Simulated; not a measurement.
## Generalised stacking fault on (111) (shuffle set) of a GaAs-GaSb solid solution (48 atoms): cheaper and dearer calculations compared

One fixed geometry of generalised stacking fault on (111) (shuffle set) of a GaAs-GaSb solid solution (48 atoms) is solved on a ladder of settings. A setting counts as converged where the r.m.s. difference of forces stays under 1 % of the r.m.s. force.

Program: an electronic-structure code. Level of theory: Kohn-Sham DFT, PBE, PAW (set soft_2), plane waves. Results are calculated unless marked as measured.

## Step 1: The structure

The cell holds 48 atoms: 24 Ga, 10 Sb and 14 As. Cell: a = 8.267 Å, b = 7.159 Å, c = 20.252 Å, α = 90.0°, β = 89.0°, γ = 90.0°. It derives from GaAs and GaSb. Zinc-blende GaAs lattice (a = 5.8453 Å, the value set for the mixture), cell with z along [111], 2 x 1 x 2 periods; the third cell vector is tilted by 0.083 of 1/2[1-10] and lengthened by 0 Å, so the cell holds one fault (shuffle set); displaced by a Gaussian of 0.01 Å; 10 of 24 As sites given to Sb at random (lattice constant by Vegard's rule between GaAs and GaSb).

Before any run, some limits are plain. The host structure and its lattice constant were typed by rule, without a check against the phase diagram. The levels lack spin–orbit coupling, which is large for the heavy elements here.

## Step 2: Plane-wave single point

This run is the reference for what follows, at a cutoff of 420 eV.

File input.yaml:

```yaml
crystal:
  lattice:
    - [8.2665, 0.0, 0.0]
    - [0.0, 7.159, 0.0]
    - [0.34447, 0.0, 20.24871]
  atoms:
    - { symbol: Ga, position: [0.71266, 0.49949, 0.93768] }
    - { symbol: Sb, position: [0.74689, 0.4992, 0.06321] }
    - { symbol: Ga, position: [0.74559, 0.83, 0.10396] }
    - { symbol: As, position: [0.73917, 0.83388, 0.2295] }
    - { symbol: Ga, position: [0.21189, 0.49954, 0.93758] }
    - { symbol: As, position: [0.24816, 0.4992, 0.06177] }
    - { symbol: Ga, position: [0.24594, 0.82928, 0.10454] }
    - { symbol: As, position: [0.24043, 0.834, 0.22878] }
    - { symbol: Ga, position: [0.46079, 0.99956, 0.93837] }
    - { symbol: As, position: [0.49782, 0.99925, 0.06255] }
    - { symbol: Ga, position: [0.49679, 0.33332, 0.10376] }
    - { symbol: As, position: [0.49139, 0.3356, 0.22934] }
    - { symbol: Ga, position: [0.48754, 0.66593, 0.2709] }
    - { symbol: As, position: [0.48289, 0.66478, 0.39516] }
    - { symbol: Ga, position: [0.74053, 0.16793, 0.27045] }
    - { symbol: Sb, position: [0.73464, 0.16633, 0.39564] }
    - { symbol: Ga, position: [0.72939, 0.49978, 0.43723] }
    - { symbol: Sb, position: [0.72794, 0.49925, 0.56253] }
    - { symbol: Ga, position: [0.72795, 0.83457, 0.6035] }
    - { symbol: Sb, position: [0.71889, 0.83417, 0.7283] }
    - { symbol: Ga, position: [0.96306, 0.99944, 0.93813] }
    - { symbol: Sb, position: [0.99731, 0.00078, 0.06254] }
    - { symbol: Ga, position: [0.9942, 0.33452, 0.10452] }
    - { symbol: As, position: [0.99051, 0.33382, 0.22945] }
    - { symbol: Ga, position: [0.99037, 0.6683, 0.26992] }
    - { symbol: Sb, position: [0.98345, 0.66748, 0.3962] }
    - { symbol: Ga, position: [0.23586, 0.16454, 0.27121] }
    - { symbol: As, position: [0.23547, 0.16734, 0.3957] }
    - { symbol: Ga, position: [0.23183, 0.5001, 0.43672] }
    - { symbol: As, position: [0.22727, 0.50078, 0.56304] }
    - { symbol: Ga, position: [0.22581, 0.8358, 0.60407] }
    - { symbol: As, position: [0.22, 0.83168, 0.72965] }
    - { symbol: Ga, position: [0.48221, 0.99942, 0.43695] }
    - { symbol: As, position: [0.47593, 0.00019, 0.56227] }
    - { symbol: Ga, position: [0.47458, 0.33277, 0.604] }
    - { symbol: As, position: [0.47002, 0.33311, 0.72967] }
    - { symbol: Ga, position: [0.46627, 0.66692, 0.77153] }
    - { symbol: Sb, position: [0.46288, 0.66746, 0.89552] }
    - { symbol: Ga, position: [0.71872, 0.16802, 0.77052] }
    - { symbol: Sb, position: [0.71189, 0.16664, 0.89623] }
    - { symbol: Ga, position: [0.98085, 0.99782, 0.43705] }
    - { symbol: Sb, position: [0.97588, 0.0022, 0.56253] }
    - { symbol: Ga, position: [0.97685, 0.33333, 0.60397] }
    - { symbol: As, position: [0.96862, 0.33141, 0.72925] }
    - { symbol: Ga, position: [0.97015, 0.66722, 0.77169] }
    - { symbol: As, position: [0.96032, 0.66543, 0.89609] }
    - { symbol: Ga, position: [0.21753, 0.16662, 0.77061] }
    - { symbol: Sb, position: [0.21442, 0.16416, 0.8957] }
kpoints:
  mp_grid: { grid: [2, 2, 1] }
hamiltonian:
  xc: pbe
scf:
  occupations: { method: gaussian, width: 0.05 }
output:
  forces: true
  stress: true
  populations: true
  dos:
    method: { smearing: { sigma: 0.1 } }
    de: 0.1
    projected: { site_lists: { As: [As], Ga: [Ga], Sb: [Sb] } }
  eigenvalues: true
  write_density: true
  write_potential: true
  volumetric_format: npy
  elf: true
```

The run is started by

```sh
dft run input.yaml --threads 4 --pin off --max-ram 15872MiB --backend cpu --events-out ev --progress --plain --runs-dir out
```

Numbers of over 12 decimals in the logs are rounded to 6 here.

The program printed:

```text
Engine: dft, x86_64-unknown-linux-gnu
Pseudopotentials: kind: paw
Pseudopotential: Ga, paw, valence charge 13, recommended cutoff 420 eV (normal), Ga.paw
Pseudopotential: Sb, paw, valence charge 15, recommended cutoff 420 eV (normal), Sb.paw
Pseudopotential: As, paw, valence charge 15, recommended cutoff 420 eV (normal), As.paw
Functional definition: PBE
  parameter kappa = 0.804
  parameter beta = 0.066725
  exchange = pbe_x(kappa = kappa, mu = beta*pi^2/3)
  correlation = pbe_c(beta = beta)
Crystal: 48 atoms, lattice volume = 1198.316 Å³
Basis set: ecut = 420 eV, 23399 PW (Γ), exchange–correlation on 120×96×288 points (8 copies of the dense FFT grid, shifted against one another)
Bands: 404, of which v1, the nominal top of the filled ones, is band 336 counted from 1 (335 counted from 0)
Symmetry: 1 space group operations
Space group: P1 (ITA 1), of the structure as read, at distance tolerance 1.1e-4 Å
k-points: 4
Non-local potential: Ga, projectors of the file, l = 0: 2, l = 1: 2, l = 2: 3, l = 3: 1
Non-local potential: Sb, projectors of the file, l = 0: 2, l = 1: 2, l = 2: 2, l = 3: 2
Non-local potential: As, projectors of the file, l = 0: 2, l = 1: 2, l = 2: 3, l = 3: 1
PAW form: soft (Blöchl's): semilocal exchange-correlation on the pseudo side does not see the compensation charge
PAW one-centre angular grid: Ga, 590 points (default); XC on 64 Gauss nodes
PAW one-centre angular grid: Sb, 590 points (default); XC on 64 Gauss nodes
PAW one-centre angular grid: As, 590 points (default); XC on 64 Gauss nodes
Initial density: superposition of atomic densities (neutral atoms: chi_scale 0, normalization atom), corrected by the library's trained network
Initial wavefunctions: pseudopotential atomic-orbital guess
Functional: x = pbe(κ = 0.804, μ = 0.219515), c = pbe(β = 0.066725)
SCF iter   1: F=—  HF=-223631.518387 eV  |F-HF|=—  |Δ(HF+E_count)|=         —  Δρ=1.64e-3  dr2=5.99e-2  ethr=1.77e-3  ⟨swp⟩=6.0  Hψ=5862  notcnv=0  defer=7
preconditioner: auto → LDOS  [insulator: Δε(μ)=0.130 eV  Ē_g=14.145 eV  σ=0.050 eV  W_gap=0.93  n_scr=314 (ndim 8)  ℏωp=22.3 eV  f_vac=0.088  D(μ)=2.06/eV (n_scr^D=2)  ε∞_Penn≈3.5  β→1.0]
SCF iter   2: F=—  HF=-223631.493340 eV  |F-HF|=—  |Δ(HF+E_count)|=   2.50e-2  Δρ=1.44e-3  dr2=6.85e-2  ethr=8.92e-6  ⟨swp⟩=2.0  Hψ=2953  notcnv=0  defer=239
SCF iter   3: F=—  HF=-223631.477296 eV  |F-HF|=—  |Δ(HF+E_count)|=   1.60e-2  Δρ=4.46e-4  dr2=1.07e-2  ethr=8.92e-6  ⟨swp⟩=2.0  Hψ=2474  notcnv=0  defer=239
SCF iter   4: F=—  HF=-223631.474334 eV  |F-HF|=—  |Δ(HF+E_count)|=   2.96e-3  Δρ=8.17e-5  dr2=2.03e-4  ethr=1.59e-6  ⟨swp⟩=2.2  Hψ=2442  notcnv=0  defer=239
SCF iter   5: F=—  HF=-223631.474264 eV  |F-HF|=—  |Δ(HF+E_count)|=   6.92e-5  Δρ=4.37e-5  dr2=2.68e-5  ethr=3.02e-8  ⟨swp⟩=2.0  Hψ=2678  notcnv=0  defer=239
SCF iter   6: F=—  HF=-223631.474324 eV  |F-HF|=—  |Δ(HF+E_count)|=   5.93e-5  Δρ=9.27e-6  dr2=1.36e-6  ethr=3.99e-9  ⟨swp⟩=2.0  Hψ=2664  notcnv=0  defer=179
SCF iter   7: F=—  HF=-223631.474324 eV  |F-HF|=—  |Δ(HF+E_count)|=   4.55e-7  Δρ=3.10e-6  dr2=1.79e-7  ethr=2.02e-10  ⟨swp⟩=2.0  Hψ=2714  notcnv=0  defer=179
SCF iter   8: F=-223631.474324 eV  HF=-223631.474324 eV  |F-HF|=5.06e-9  |Δ(HF+E_count)|=   9.52e-8  Δρ=8.89e-7  dr2=2.33e-8  ethr=1.49e-11  ⟨swp⟩=14.5  Hψ=12697  notcnv=0
SCF 1 converged in 8 iterations: F = -223631.474324 eV  dr2 = 2.33e-8
  greatest PAW one-centre occupation: 0.999 electrons in one spin orbital (limit 2), on the As atom at site 45 (counted from 0), in its partial waves of l = 2
SCF converged after 8 iterations
Free energy (F): -223631.474324 eV
Harris-Foulkes:  -223631.474324 eV  (|F-HF|=5.06e-9)
Internal energy: -223631.471013 eV  (E = F + TS)
E sigma→0 (E₀):  -223631.472669 eV
Entropy (-TS):   -0.003311 eV (-0.069 meV/atom)
Fermi energy:    8.174424 eV
--- Per-component energies (eV) ---
  E_band       = -6968.238759
  E_kinetic    = 6308.962132
  E_local      = -94094.579808  (includes V_loc(G=0)·N_el)
  E_nonlocal   = 4438.274704
  E_hartree    = 45720.217600
  E_xc         = -4152.442992
  E_vxc        = -3465.864324  (∫ρ·V_xc dr)
  E_paw        = -119195.088221  (= ΣΔE_a)
  E_vpaw       = -11595.459591  (= ΣTr[D̂ρ^β])
  E_aug_tail   = -0.002611  (compensation charges beyond the density's cutoff)
  E_ewald      = -62656.811818
  E_smearing   = -0.003311  (= −TS)
  E_closure    = 0.000000  (closes the sum)
  Σ components = -223631.474324   (vs F -223631.474324, Δ=0.00e0)
--- Forces (eV/Å), atoms counted from 1 ---
  atom   1  Ga     0.81938243     0.51402571    -0.16770983
  atom   2  Sb    -0.11063234     0.10094757    -0.38924920
  atom   3  Ga    -0.84443446     0.79002352     0.94935408
  atom   4  As    -0.04304422     0.04152175    -0.16101166
  atom   5  Ga    -0.85635159     0.45605273     0.72713606
  atom   6  As    -0.35001022    -0.02732264     0.11185542
  atom   7  Ga     1.00021313    -0.39579537     0.26239986
  atom   8  As     0.02029927    -0.05845813    -0.01960029
  atom   9  Ga     0.29569329    -0.06147548     1.22461926
  atom  10  As    -0.38211217    -0.01996051     0.07242241
  atom  11  Ga    -1.09019960    -0.74427774     0.58303862
  atom  12  As    -0.24416937    -0.20870794    -0.10953713
  atom  13  Ga     0.06453076     0.05048584    -0.01517701
  atom  14  As    -0.07321862     0.13331020     0.08686676
[...]
atom  47  Ga     0.07684175    -0.06434496    -1.14891228
  atom  48  Sb    -0.15354482     0.20394838    -0.00241340
  max |Σ_I F_I| component: 4.85e-6 eV/Å
--- Stress (GPa, compression-positive) ---
        4.113300       0.083838      -0.485737
        0.083838       3.296842       0.081416
       -0.485737       0.081416       3.126417
  P = ⅓ Tr σ = 3.5122 GPa (35.122 kbar)
--- Band table (eV) ---
  k-point 0: bands = ["-27.2084", "-27.2055", "-27.2029", "-27.2002", [... 388 levels ...], "12.9488", "13.0562", "13.0727", "13.1128", "13.1662", "13.1890", "13.2445", "13.2605", "13.2772", "13.3224", "13.3478", "13.4228"]
[...]
--- Löwdin populations: 48 sites ---
  site symbol       q [e]
     0     Ga     13.2291
     1     Sb     14.6070
     2     Ga     13.1302
[...]
47     Sb     14.6135
  spilling = 0.001507 (of n_electrons = 672.000000)
```

Wall time 38 s (4 threads of Intel Xeon 6975P-C (Granite Rapids), shared host); peak memory 7.9 GiB.

Reading the cycles: dr2 is the Hartree energy of the density residual (eV), the measure of convergence; HF is the Harris–Foulkes estimate of the energy, which meets the free energy F at convergence.

The run gave:

| Item | Value |
| --- | --- |
| free energy | -223631.4743 eV |
| free energy per atom | -4658.9890 eV/atom |
| SCF cycles | 8 |
| pressure | 3.512 GPa |
| r.m.s. force component | 0.5003 eV/Å |
| longest force | 1.587 eV/Å |
| Fermi energy | 8.174 eV |
| levels partly filled by over 2 per cent | 2 |
| spilling of the projection | 0.001507 |

The r.m.s. force component of 0.50 eV/Å and the pressure of 3.5 GPa set the scale for the differences below.

## Step 3: Dispersion D3(BJ)

Semilocal functionals miss long-range dispersion, so a term for it is added. Such a term doesn't depend on the density, so the levels stay.

This step: Kohn-Sham DFT, PBE+D3(BJ), PAW (set soft_2), plane waves.

input.yaml, the sections that differ from step 2:

```yaml
hamiltonian:
  xc: pbe
  dispersion: d3bj
output:
  forces: true
  stress: true
  populations: true
  dos:
    method: { smearing: { sigma: 0.08 } }
    de: 0.1
    projected: { site_lists: { As: [As], Ga: [Ga], Sb: [Sb] } }
  eigenvalues: true
# crystal, kpoints, scf: as in step 2
```

The program printed:

```text
[...]
Crystal: 48 atoms, lattice volume = 1198.316 Å³
Basis set: ecut = 420 eV, 23399 PW (Γ), exchange–correlation on 120×96×288 points (8 copies of the dense FFT grid, shifted against one another)
Bands: 404, of which v1, the nominal top of the filled ones, is band 336 counted from 1 (335 counted from 0)
Symmetry: 1 space group operations
[...]
k-points: 4
[...]
SCF iter   1: F=—  HF=-223647.321347 eV  |F-HF|=—  |Δ(HF+E_count)|=         —  Δρ=1.64e-3  dr2=5.99e-2  ethr=1.77e-3  ⟨swp⟩=6.0  Hψ=5862  notcnv=0  defer=7
[...]
SCF iter   7: F=—  HF=-223647.277284 eV  |F-HF|=—  |Δ(HF+E_count)|=   4.55e-7  Δρ=3.10e-6  dr2=1.79e-7  ethr=2.02e-10  ⟨swp⟩=2.0  Hψ=2714  notcnv=0  defer=179
SCF iter   8: F=-223647.277284 eV  HF=-223647.277284 eV  |F-HF|=5.09e-9  |Δ(HF+E_count)|=   9.51e-8  Δρ=8.89e-7  dr2=2.33e-8  ethr=1.49e-11  ⟨swp⟩=10.2  Hψ=7850  notcnv=0
SCF 1 converged in 8 iterations: F = -223647.277284 eV  dr2 = 2.33e-8
[...]
SCF converged after 8 iterations
Free energy (F): -223647.277284 eV
[...]
Internal energy: -223647.273973 eV  (E = F + TS)
E sigma→0 (E₀):  -223647.275629 eV
Entropy (-TS):   -0.003311 eV (-0.069 meV/atom)
Fermi energy:    8.174424 eV
[...]
Σ components = -223647.277284   (vs F -223647.277284, Δ=0.00e0)
--- Forces (eV/Å), atoms counted from 1 ---
  atom   1  Ga     0.81987904     0.51493499    -0.16942744
  atom   2  Sb    -0.11174980     0.10172842    -0.39402690
  atom   3  Ga    -0.84618096     0.79128295     0.94544360
  atom   4  As    -0.04247858     0.04146263    -0.16134643
[...]
atom  48  Sb    -0.15345020     0.20528386    -0.00371569
  max |Σ_I F_I| component: 7.56e-6 eV/Å
--- Stress (GPa, compression-positive) ---
        1.822718       0.087092      -0.488596
        0.087092       1.006644       0.081480
       -0.488596       0.081480       0.837212
  P = ⅓ Tr σ = 1.2222 GPa (12.222 kbar)
--- Band table (eV) ---
[...]
--- Löwdin populations: 48 sites ---
  site symbol       q [e]
     0     Ga     13.2291
     1     Sb     14.6070
     2     Ga     13.1302
[...]
47     Sb     14.6135
  spilling = 0.001507 (of n_electrons = 672.000000)
```

It took 35 s on 4 threads; peak memory 7.8 GiB; 2.2 min of CPU time.

Forces differ from the reference by 1.5 meV/Å r.m.s., 0.31 % of their size; the pressure by -2.3 GPa.

## Step 4: Support functions high

With localised support functions most steps grow linearly with size, though the diagonalisation grows faster unless the density matrix is cut; this run measures error and cost at this size. The level high gives here a grid of 48×48×108 points and a radius of 5.23 Å.

This step: Kohn-Sham DFT, PBE, PAW (set soft_2), localised support functions (high).

input.yaml, the sections that differ from step 3:

```yaml
hamiltonian:
  xc: pbe
scf:
  occupations: { method: gaussian, width: 0.05 }
  eigensolver: { kind: { support_functions: { accuracy: high } } }
  mixing: { beta: 0.4 }
  max_iter: 150
output:
  forces: true
  stress: true
# crystal, kpoints: as in step 3
```

The program printed:

```text
Warning: scf.eigensolver.kind.support_functions: disabling space-group detection — the functions' gradient is summed over unrotated k-points, so no spatial operation reduces the k-mesh or symmetrises the density; time reversal is kept, so that k and −k are solved as one point where they differ and the mesh holds both, and exact exchange and, on two spinor components, a DFT+U term hold to it where the run has them: [...]
settings of this run that can trade accuracy for cost: scf.eigensolver.kind.support_functions [...]
[...]
Crystal: 48 atoms, lattice volume = 1198.316 Å³
Basis set: ecut = 420 eV, 23399 PW (Γ), exchange–correlation on 120×120×288 points (8 copies of the dense FFT grid, shifted against one another)
Bands: 404, of which v1, the nominal top of the filled ones, is band 336 counted from 1 (335 counted from 0)
Symmetry: 1 space group operations
k-points: 4
[...]
Eigensolver: Support functions (high, 48×48×108 points, laid for a spacing of at most 0.192795 Å, radius 5.226215 Å, 0 species' potentials softened for the grid, 3 wholly corrected for its errors in the mean over positions, 3 with the egg-box correction, energy correction by stochastic trace)
[...]
SCF iter   1: F=—  HF=-223615.054305 eV  |F-HF|=—  |Δ(HF+E_count)|=         —  Δρ=3.01e-2  dr2=8.45e0  ethr=1.00e-1
[...]
SCF iter  18: F=—  HF=-223631.541271 eV  |F-HF|=—  |Δ(HF+E_count)|=   6.50e-5  Δρ=1.23e-6  dr2=1.29e-8  ethr=4.41e-12  κ⁻¹=4.1e-5(r=7)
SCF iter  19: F=-223631.541332 eV  HF=-223631.541332 eV  |F-HF|=1.02e-9  |Δ(HF+E_count)|=   6.14e-5  Δρ=3.84e-7  dr2=1.63e-9  ethr=1.93e-12
SCF 1 converged in 19 iterations: F = -223631.544267 eV  dr2 = 1.63e-9
[...]
SCF converged after 19 iterations
Stability not checked: this state was not tested for a lower state beside it, because the mixer in use, unlike msr1, does not test its closes by its own steps (another_mixer; see scf.mixing.algorithm and scf.lower_state_search)
Free energy (F): -223631.544267 eV
[...]
Internal energy: -223631.541024 eV  (E = F + TS)
E sigma→0 (E₀):  -223631.542646 eV
Entropy (-TS):   -0.003243 eV (-0.068 meV/atom)
Fermi energy:    8.174304 eV
[...]
Σ components = -223631.544267   (vs F -223631.544267, Δ=0.00e0)
--- Forces (eV/Å), atoms counted from 1 ---
  atom   1  Ga     0.81935346     0.51400816    -0.16759967
  atom   2  Sb    -0.11057542     0.10086858    -0.38925699
  atom   3  Ga    -0.84433162     0.79018462     0.94936461
  atom   4  As    -0.04310541     0.04146599    -0.16107959
[...]
atom  48  Sb    -0.15359474     0.20390848    -0.00239399
  max |Σ_I F_I| component: 1.08e-3 eV/Å
--- Stress (GPa, compression-positive) ---
        4.112763       0.083868      -0.486086
        0.083868       3.295872       0.081198
       -0.486086       0.081198       3.125132
  P = ⅓ Tr σ = 3.5113 GPa (35.113 kbar)
--- Band table (eV) ---
[...]
guard bands above this table: 59 of the run's 404 bands (output.publish_guard_bands: true publishes all)
[...]
```

The job ended after 5.3 min (4 threads; peak memory 5.2 GiB).

The program notes that the band table was not solved further than the SCF left it and it switched symmetry off.

Keys that differ from the reference: support_functions.accuracy = "high", scf.max_iter = 150 and scf.mixing.beta = 0.4.

Forces differ from the reference by 0.085 meV/Å r.m.s., 0.017 % of their size, well within a tolerance of 1 %; the energy by -1.5 meV/atom. It took 5.3 min and 19 cycles; the reference's time can't be set against it, since the two runs asked for unlike analyses.

(Part 1 of 3 ends here.)

[Logs are printed without paths, hosts, clocks, repeated set-up lines and the standing remarks that a program may print on its own settings, such as how far it seeks lower states.]

[Hosts, paths, dates, database ids (printed as entryN), source tags and the programs' standing remarks are cut or masked in the printed files.]
